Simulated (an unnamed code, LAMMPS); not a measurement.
# Liquid Mg at 900 K (70 atoms): cheaper and dearer calculations compared, part 2 of 2

One fixed geometry of liquid Mg at 900 K (70 atoms) is solved on a ladder of settings. A setting counts as converged where the r.m.s. difference of forces stays under 1 % of the r.m.s. force.

unnamed code; Kohn-Sham DFT, PBE, PAW (set soft_2), plane waves.

The cell: 70 Mg. The network of bonds at the start is that of the classical potential that made the cell.

So far. Step 4 (Cutoff 250 eV): Forces differ from the reference by 3.8 meV/Å r.m.s., 0.84 % of their size, within a tolerance of 1 %; the energy by +203 meV/atom. The setting is coarser than the default on purpose.

**5. Dispersion D3(BJ)**

Semilocal functionals miss long-range dispersion, so a term for it is added. Such a term doesn't depend on the density, so the levels stay.

This step: Kohn-Sham DFT, PBE+D3(BJ), PAW (set soft_2), plane waves (unnamed code).

File input.yaml:

```yaml
crystal:
  lattice:
    - [12.07325, 0.0, 0.0]
    - [0.0, 12.07325, 0.0]
    - [0.0, 0.0, 12.07325]
  atoms:
    [... the 70 atom lines of step 3 ...]
kpoints:
  mp_grid: { grid: [2, 2, 2] }
hamiltonian:
  xc: pbe
  dispersion: d3bj
scf:
  occupations: { method: methfessel_paxton, width: 0.15 }
output:
  forces: true
  stress: true
  populations: intrinsic
  dos:
    method: { smearing: { sigma: 0.15 } }
    de: 0.1
    projected: { site_lists: { Mg: [Mg] } }
  eigenvalues: true
```

The run is started by

```console
$ dft run input.yaml --threads 8 --pin off --max-ram 15872MiB --backend cpu --events-out ev --progress --plain --runs-dir out
```

Numbers of over 12 decimals in the logs are rounded to 6 here.

Output:

```text
[...]
Crystal: 70 atoms, lattice volume = 1759.838 Å³
Basis set: ecut = 420 eV, 34457 PW (Γ), exchange–correlation on 162×162×162 points (8 copies of the dense FFT grid, shifted against one another)
Bands: 420, of which v1, the nominal top of the filled ones, is band 350 counted from 1 (349 counted from 0)
Symmetry: 1 space group operations
[...]
k-points: 8
[...]
SCF iter   1: F=—  HF=-134668.199181 eV  |F-HF|=—  |Δ(HF+E_count)|=         —  Δρ=1.30e-3  dr2=3.59e-1  ethr=1.77e-3  ⟨swp⟩=10.0  Hψ=14101  notcnv=0
[...]
SCF iter   7: F=—  HF=-134668.179636 eV  |F-HF|=—  |Δ(HF+E_count)|=   5.92e-7  S|Δr|=    0.00e0  Δρ=3.44e-6  dr2=8.88e-7  ethr=8.13e-10  ⟨swp⟩=2.0  Hψ=5373  notcnv=0
SCF iter   8: F=-134668.179636 eV  HF=-134668.179636 eV  |F-HF|=2.26e-8  |Δ(HF+E_count)|=   8.96e-8  S|Δr|=    0.00e0  Δρ=9.01e-7  dr2=4.62e-8  ethr=1.43e-11  ⟨swp⟩=9.1  Hψ=14908  notcnv=0
SCF 1 converged in 8 iterations: F = -134668.179636 eV  dr2 = 4.62e-8
[...]
SCF converged after 8 iterations
[...]
Free energy (F): -134668.179636 eV
[...]
Internal energy: -134668.174875 eV  (E = F + TS)
E sigma→0 (E₀):  -134668.178446 eV
Entropy (-TS):   -0.004761 eV (-0.068 meV/atom)
Fermi energy:    4.877615 eV
[...]
Σ components = -134668.179636   (vs F -134668.179636, Δ=0.00e0)
--- Forces (eV/Å), atoms counted from 1 ---
  atom   1  Mg    -0.14523667     0.10039844     0.04206040
  atom   2  Mg     0.47057595     0.07708069    -0.46196264
  atom   3  Mg     0.58538583    -0.28840777     0.43724172
  atom   4  Mg    -0.32767767     0.34783315    -0.16046328
[...]
atom  70  Mg    -0.13439322    -0.87666679    -0.33058471
  max |Σ_I F_I| component: 1.39e-5 eV/Å
--- Stress (GPa, compression-positive) ---
       -1.278017      -0.395295      -0.598295
       -0.395295      -1.284762       0.264933
       -0.598295       0.264933      -0.698450
  P = ⅓ Tr σ = -1.0871 GPa (-10.871 kbar)
--- Band table (eV; the first three rows and the last of 8) ---
[...]
--- intrinsic populations: 70 sites ---
  site symbol       q [e]
     0     Mg      9.9494
     1     Mg      9.9456
     2     Mg      9.9359
[...]
69     Mg      9.9464
  spilling = 0.004216 (of n_electrons = 700.000000)
```

Wall time 84 s (8 threads of AMD EPYC 7R13 (Zen 3), shared host); peak memory 12 GiB; 11 min of CPU time.

Forces differ from the reference by 4.5 meV/Å r.m.s., 0.99 % of their size; the pressure by -1.7 GPa.

**6. Own harder PAW set (620 eV)**

Another set of potentials is tried, to see how much of the result hangs on them. Both sets freeze the same number of core electrons. Besides, the cutoff goes from 420 to 620 eV.

This step: Kohn-Sham DFT, PBE, PAW (dft set), plane waves (unnamed code).

input.yaml, the sections that differ from step 5:

```yaml
hamiltonian:
  xc: pbe
  pseudopotentials: { kind: paw, source: dft }
output:
  forces: true
  stress: true
  populations: true
  dos:
    method: { smearing: { sigma: 0.08 } }
    de: 0.1
    projected: { site_lists: { Mg: [Mg] } }
  eigenvalues: true
# crystal, kpoints, scf: as in step 5
```

Output:

```text
[...]
Crystal: 70 atoms, lattice volume = 1759.838 Å³
Basis set: ecut = 620 eV, 61565 PW (Γ), exchange–correlation on 200×200×200 points (8 copies of the dense FFT grid, shifted against one another)
Bands: 420, of which v1, the nominal top of the filled ones, is band 350 counted from 1 (349 counted from 0)
Symmetry: 1 space group operations
[...]
k-points: 8
[...]
SCF iter   1: F=—  HF=-134653.597820 eV  |F-HF|=—  |Δ(HF+E_count)|=         —  Δρ=1.38e-2  dr2=8.44e0  ethr=3.10e-3  ⟨swp⟩=8.0  Hψ=14085  notcnv=0
[...]
SCF iter   9: F=—  HF=-134652.266658 eV  |F-HF|=—  |Δ(HF+E_count)|=   9.75e-8  S|Δr|=    0.00e0  Δρ=1.72e-6  dr2=1.01e-7  ethr=1.43e-11  ⟨swp⟩=11.9  Hψ=17172  notcnv=0
SCF iter  10: F=-134652.266658 eV  HF=-134652.266658 eV  |F-HF|=3.23e-9  |Δ(HF+E_count)|=   1.68e-8  S|Δr|=    0.00e0  Δρ=3.97e-7  dr2=7.44e-9  ethr=1.43e-11  ⟨swp⟩=4.0  Hψ=8851  notcnv=0
SCF 1 converged in 10 iterations: F = -134652.266658 eV  dr2 = 7.44e-9
[...]
SCF converged after 10 iterations
[...]
Free energy (F): -134652.266658 eV
[...]
Internal energy: -134652.261846 eV  (E = F + TS)
E sigma→0 (E₀):  -134652.265455 eV
Entropy (-TS):   -0.004811 eV (-0.069 meV/atom)
Fermi energy:    4.844203 eV
[...]
Σ components = -134652.266658   (vs F -134652.266658, Δ=0.00e0)
--- Forces (eV/Å), atoms counted from 1 ---
  atom   1  Mg    -0.15156043     0.09677787     0.04356706
  atom   2  Mg     0.47508360     0.08306417    -0.45884787
  atom   3  Mg     0.58080337    -0.29537102     0.43163615
  atom   4  Mg    -0.32062000     0.34667699    -0.15995452
[...]
atom  70  Mg    -0.13714104    -0.87402987    -0.33109417
  max |Σ_I F_I| component: 3.34e-6 eV/Å
--- Stress (GPa, compression-positive) ---
        0.366461      -0.397412      -0.600068
       -0.397412       0.357739       0.265069
       -0.600068       0.265069       0.954477
  P = ⅓ Tr σ = 0.5596 GPa (5.596 kbar)
--- Band table (eV; the first three rows and the last of 8) ---
[...]
--- Löwdin populations: 70 sites ---
  site symbol       q [e]
     0     Mg      9.4621
     1     Mg      9.4454
     2     Mg      9.4950
[...]
69     Mg      9.4818
  spilling = 0.052997 (of n_electrons = 700.000000)
```

It took 3.5 min on 8 threads; peak memory 11 GiB; 26 min of CPU time.

Keys that differ from the reference: hamiltonian.pseudopotentials.kind = "paw" and hamiltonian.pseudopotentials.source = "dft".

Forces differ from the reference by 0.38 meV/Å r.m.s., 0.084 % of their size.

**7. Functional PBEsol**

PBEsol restores the gradient expansion of exchange for slowly varying densities and usually gives shorter bonds in solids than PBE.

This step: Kohn-Sham DFT, PBEsol, PAW (set soft_2), plane waves (unnamed code).

input.yaml, the sections that differ from step 6:

```yaml
hamiltonian:
  xc: pbesol
output:
  forces: true
  stress: true
  populations: true
  dos:
    method: { smearing: { sigma: 0.1 } }
    de: 0.1
    projected: { site_lists: { Mg: [Mg] } }
  eigenvalues: true
# crystal, kpoints, scf: as in step 6
```

Output:

```text
[...]
Crystal: 70 atoms, lattice volume = 1759.838 Å³
Basis set: ecut = 420 eV, 34457 PW (Γ), exchange–correlation on 162×162×162 points (8 copies of the dense FFT grid, shifted against one another)
Bands: 420, of which v1, the nominal top of the filled ones, is band 350 counted from 1 (349 counted from 0)
Symmetry: 1 space group operations
[...]
k-points: 8
[...]
SCF iter   1: F=—  HF=-133826.947842 eV  |F-HF|=—  |Δ(HF+E_count)|=         —  Δρ=2.23e-3  dr2=3.84e-1  ethr=1.77e-3  ⟨swp⟩=9.9  Hψ=14074  notcnv=0
[...]
SCF iter   7: F=—  HF=-133826.894925 eV  |F-HF|=—  |Δ(HF+E_count)|=   7.57e-7  S|Δr|=    0.00e0  Δρ=3.50e-6  dr2=7.39e-7  ethr=6.53e-10  ⟨swp⟩=2.0  Hψ=5489  notcnv=0
SCF iter   8: F=-133826.894925 eV  HF=-133826.894925 eV  |F-HF|=2.38e-8  |Δ(HF+E_count)|=   1.42e-7  S|Δr|=    0.00e0  Δρ=9.30e-7  dr2=4.45e-8  ethr=1.43e-11  ⟨swp⟩=8.5  Hψ=17019  notcnv=0
SCF 1 converged in 8 iterations: F = -133826.894925 eV  dr2 = 4.45e-8
[...]
SCF converged after 8 iterations
[...]
Free energy (F): -133826.894925 eV
[...]
Internal energy: -133826.890188 eV  (E = F + TS)
E sigma→0 (E₀):  -133826.893740 eV
Entropy (-TS):   -0.004736 eV (-0.068 meV/atom)
Fermi energy:    4.831845 eV
[...]
Σ components = -133826.894925   (vs F -133826.894925, Δ=0.00e0)
--- Forces (eV/Å), atoms counted from 1 ---
  atom   1  Mg    -0.15131804     0.09726067     0.04623801
  atom   2  Mg     0.46433463     0.08046485    -0.45388751
  atom   3  Mg     0.56657626    -0.28599426     0.42843338
  atom   4  Mg    -0.31912851     0.34931919    -0.15327557
[...]
atom  70  Mg    -0.13361118    -0.85959738    -0.32371233
  max |Σ_I F_I| component: 1.24e-5 eV/Å
--- Stress (GPa, compression-positive) ---
       -0.252592      -0.394226      -0.597128
       -0.394226      -0.253719       0.262610
       -0.597128       0.262610       0.333543
  P = ⅓ Tr σ = -0.0576 GPa (-0.576 kbar)
--- Band table (eV; the first three rows and the last of 8) ---
[...]
--- Löwdin populations: 70 sites ---
  site symbol       q [e]
     0     Mg      9.4688
     1     Mg      9.4550
     2     Mg      9.4999
[...]
69     Mg      9.4912
  spilling = 0.052160 (of n_electrons = 700.000000)
```

The job ended after 83 s (8 threads; peak memory 12 GiB).

Forces differ from the reference by 8.1 meV/Å r.m.s., 1.8 % of their size; the pressure by -0.63 GPa.

**8. All settings compared**

Differences are against the plane-wave reference (Kohn-Sham DFT, PBE, PAW (set soft_2), plane waves), whose r.m.s. force component is 0.452 eV/Å. Energies are set beside the reference only for runs with its functional, potentials and electron count. The program adds a Pulay correction for the finite basis to its stress, so pressure follows the cutoff otherwise than in a code without one. Times are for 8 threads of AMD EPYC 7R13 (Zen 3), shared host. The reference's time includes Bader charges, ELF and grids, which some other runs skip.

```tsv
run	Δ force, r.m.s. (meV/Å)	share of r.m.s. force (%)	Δ energy (meV/atom)	Δ pressure (GPa)	cycles	time	host memory (GiB)
reference	-	-	-	-	8	2.9 min	12
cutoff 250 eV	3.81	0.843	203	0.0067	9	39 s	9.2
dispersion D3(BJ)	4.50	0.995	-	-1.66	8	84 s	12
own harder PAW set (620 eV)	0.379	0.0838	-	-0.0147	10	3.5 min	11
functional PBEsol	8.09	1.79	-	-0.632	8	83 s	12
```

**9. What the reference run shows**

The comparisons rest on this run, so its electronic structure is set out here.

Length of the force by element:

```tsv
element	coordination	atoms	mean length of the force (eV/Å)	spread	least	most
Mg	all	70	0.695	0.361	0.120	1.88
```

Bader charges by element:

```tsv
element	coordination	atoms	mean Bader charge (e)	spread	least	most
Mg	all	70	0	0.295	-1.12	0.557
```

States in the cell by windows of 0.5 eV, zero at the Fermi level; the larger projections on atomic orbitals stand beside the total:

```tsv
from (eV)	to (eV)	total	Mg s
-10	-7	0.0	0.0
-7	-6.5	0.3	0.3
-6.5	-6	4.0	4.0
-6	-5.5	4.4	4.3
-5.5	-5	8.4	8.4
-5	-4.5	5.5	5.4
-4.5	-4	11.1	10.8
-4	-3.5	9.0	8.6
-3.5	-3	12.6	11.5
-3	-2.5	9.0	7.9
-2.5	-2	14.4	11.4
-2	-1.5	15.1	10.7
-1.5	-1	16.1	9.2
-1	-0.5	9.1	4.3
-0.5	0	19.8	6.2
0	0.5	18.4	6.3
0.5	1	18.2	4.8
1	1.5	13.0	3.1
1.5	2	20.5	3.0
```

The stored curve holds about 139 of the 700 electrons; the rest, give or take the few that broadening carries across the Fermi level, lie in deeper levels below its range.

The levels nearest the highest filled one (over half full), pooled over k-points and spins:

```tsv
level less the highest filled one (eV)	occupation
-0.0315	1.40
-0.021	1.28
-0.0118	1.18
-0.0025	1.08
-0.0024	1.08
0	1.05
0.0104	0.934
0.0115	0.922
0.0177	0.853
0.0214	0.811
0.0232	0.792
0.0263	0.758
```

Valence density in the ac plane at fractional y = 0.435, with atoms of Mg within 0.2 Å of it. It is the smooth field of the valence electrons, not physical close to the nuclei.

Ten steps, logarithmic in the rise over the least value, from '0' (0 e/Å³) to '9' (21 e/Å³), each cell a mean:
```
0000000000022100000000000121000000
0000000000388610000000000000000000
0000000000489710000000000000000000
0000000000134200000000000001000000
0000000000000000000000000134300000
0000000000000000122000000135310000
0000000122100000243100000011100000
3100000365200000011000000000000013
8510000133100000000000000010000159
8510000000000000000000001454100159
3100000000000000000000002686200013
0000000000100000001100001343000000
0000000003662000037741000000000000
0000000016985100159972000000000000
0000000003652000025631000000000000
0000000000000000000000000000000000
0000000000000000000001210000000000
0000000000000000000016873000000000
0000000000000111000017984000001210
0000001100000111000002431000015874
0000058840000000000000000000015985
0000158850000000000000000000001431
0000013310000000000000000000000000
0000000000000000000000000221000000
```
Columns run along a (12.1 Å), rows up along c (12.1 Å). Atoms in or near the plane, at fractional coordinates: Mg at (0.35, 0.90), Mg at (0.93, 0.15), Mg at (0.31, 0.43), Mg at (0.99, 0.62), Mg at (0.20, 0.11), Mg at (0.56, 0.44), Mg at (0.66, 0.24).

Electrostatic potential energy in the ac plane at fractional y = 0.435, with atoms of Mg within 0.2 Å of it. With pseudopotentials it is smooth inside the atoms' cores, unlike the true potential.

Ten even steps from '0' (-50 eV) to '9' (8 eV), each cell a mean:
```
9999999999876789999999998778899999
9999999998510279999999999888999999
9999999998400279999999999999999999
9999999999865789999999999988899999
9999999999999999988999999864689999
9999999988999998877899999753589999
9999998766899998755789999877789999
6789998623689999877899999999999876
0489998755789999999999999888999730
0489999988999999999999997535788730
6789999999999999999999987202689876
9999999998888999988789998646899999
9989999985236899862148999888999999
9888999972004899840027999999999999
9888999986346899874368999999999999
9999999998889999998888999999999999
9999999999999999999987778999999999
9999999999999888999973015899999999
9999999999998777899872005899998778
8999987789998777899986557999984115
8999840158999989999999999999973004
8999730048999999999999999999987557
9999876678999999999999998888999999
9999999999999999999999998667899999
```
Columns run along a (12.1 Å; values clipped at the 3rd and 97th percentile), rows up along c (12.1 Å). Atoms in or near the plane, at fractional coordinates: Mg at (0.35, 0.90), Mg at (0.93, 0.15), Mg at (0.31, 0.43), Mg at (0.99, 0.62), Mg at (0.20, 0.11), Mg at (0.56, 0.44), Mg at (0.66, 0.24).

Mean Bader charges: Mg -0.00 e.

**10. Structure statistics**

These statistics describe the geometry on which the runs were made.

Density 1.61 g/cm³, 25.14 Å³ an atom.

Pair distribution function in bins of 0.1 Å:

```tsv
r (Å)	total
2.45	0.00
2.55	0.18
2.65	0.25
2.75	1.21
2.85	1.19
2.95	2.29
3.05	2.64
3.15	3.57
3.25	2.44
3.35	1.78
3.45	1.59
3.55	1.23
3.65	0.98
3.75	0.81
3.85	0.58
3.95	0.84
4.05	0.66
4.15	0.90
4.25	0.41
4.35	0.57
4.45	0.43
4.55	0.52
4.65	0.61
4.75	0.71
4.85	0.75
4.95	0.91
5.05	0.85
5.15	1.32
5.25	0.77
5.35	1.00
5.45	0.98
5.55	1.45
5.65	1.02
5.75	1.47
5.85	1.29
5.95	1.18
```

Bonds by pair of elements; cutoffs follow the first minimum of g(r), held within bounds set by covalent radii, and pairs that aren't listed don't count as bonded:

```tsv
pair A-B	cutoff (Å)	bonds	mean length (Å)	spread (Å)	shortest (Å)	B about A	A about B
Mg-Mg	3.88	374	3.26	0.293	2.51	10.7	10.7
```

The cutoff for Mg-Mg falls short of the minimum of g(r), so counts run low and odd coordinations can be artefacts.

How many atoms have how many bonded neighbours:

```tsv
element	mean	7	9	10	11	12	13	14
Mg	10.7	2	11	13	27	14	2	1
```

Bond length by coordination (bonds to H left out):

```tsv
element	coordination	atoms	mean bond length (Å)
Mg	7	2	3.15
Mg	9	11	3.21
Mg	10	13	3.24
Mg	11	27	3.25
Mg	12	14	3.29
Mg	13	2	3.29
Mg	14	1	3.49
```

Bonds at Mg atoms with 9 neighbours average 3.21 Å, against 3.29 Å at those with 12.

The surroundings of Mg12, which bears the longest force, nearest first, numbered as they follow in the input and with coordinates relative to it.

```tsv
atom	x	y	z	distance (Å)	bonds	Fx	Fy	Fz (eV/Å)
Mg12	0.00	0.00	0.00	0.00	11	1.39	-0.70	-1.06
Mg36	-0.90	1.27	1.97	2.51	12	-0.21	0.51	1.32
Mg68	-2.71	-0.17	0.11	2.72	10	-1.19	-0.40	0.24
Mg39	-1.16	-0.97	-2.42	2.85	12	-0.19	0.27	-0.64
Mg64	2.37	0.97	1.51	2.97	11	0.23	0.18	-0.03
Mg58	1.70	-1.76	-1.89	3.09	9	-0.81	0.06	0.11
Mg62	-1.66	2.30	-1.24	3.10	11	-0.34	-0.09	-0.35
Mg27	-1.06	-2.19	1.95	3.12	11	-0.67	0.37	0.60
Mg35	1.56	-2.48	1.09	3.12	11	0.50	0.32	-0.48
Mg32	1.11	1.14	-2.74	3.17	11	-0.08	0.35	-0.04
Mg54	0.88	3.10	-0.27	3.24	10	0.70	-0.02	-0.67
Mg41	-0.99	-3.60	-0.71	3.80	12	0.12	0.45	0.24
Mg14	3.59	0.78	-1.34	3.91	10	0.18	0.26	0.12
```

The column of bonds counts only the pairs Mg-Mg within 3.88 Å; other neighbours, such as metal atoms beside each other in a compound, aren't counted, and periodic images can show an atom twice.

**11. What came out**

* free energy per atom: -1923.5717 eV/atom
* pressure: 0.5742 GPa
* r.m.s. force component: 0.4523 eV/Å
* wall time of the 5 DFT runs: 9.9 min

In words: No finished run tests a higher cutoff or a denser k-mesh on its own, so convergence there is open, and in a cell without a clear gap sampling can be the largest error. Of the numerical variants, cutoff 250 eV (0.84 %) stays within 1 % of the reference. Among the changes of functional, dispersion, potentials or spin set against this reference, functional PBEsol moves the forces most, by 8.1 meV/Å r.m.s. (1.8 %).

39 levels are partly filled, by over 2 % (on the run's k-points), as in a metal.

What to keep in mind: The force components of 0.45 eV/Å r.m.s. reflect the temperature of the frame as well as the gap between the generating potential and DFT. The pressure of a single frame lacks the kinetic term.

[Logs are printed without paths, hosts, clocks, repeated set-up lines and the standing remarks that a program may print on its own settings, such as how far it seeks lower states.]

[Hosts, paths, dates, database ids (printed as entryN), source tags and the programs' standing remarks are cut or masked in the printed files.]
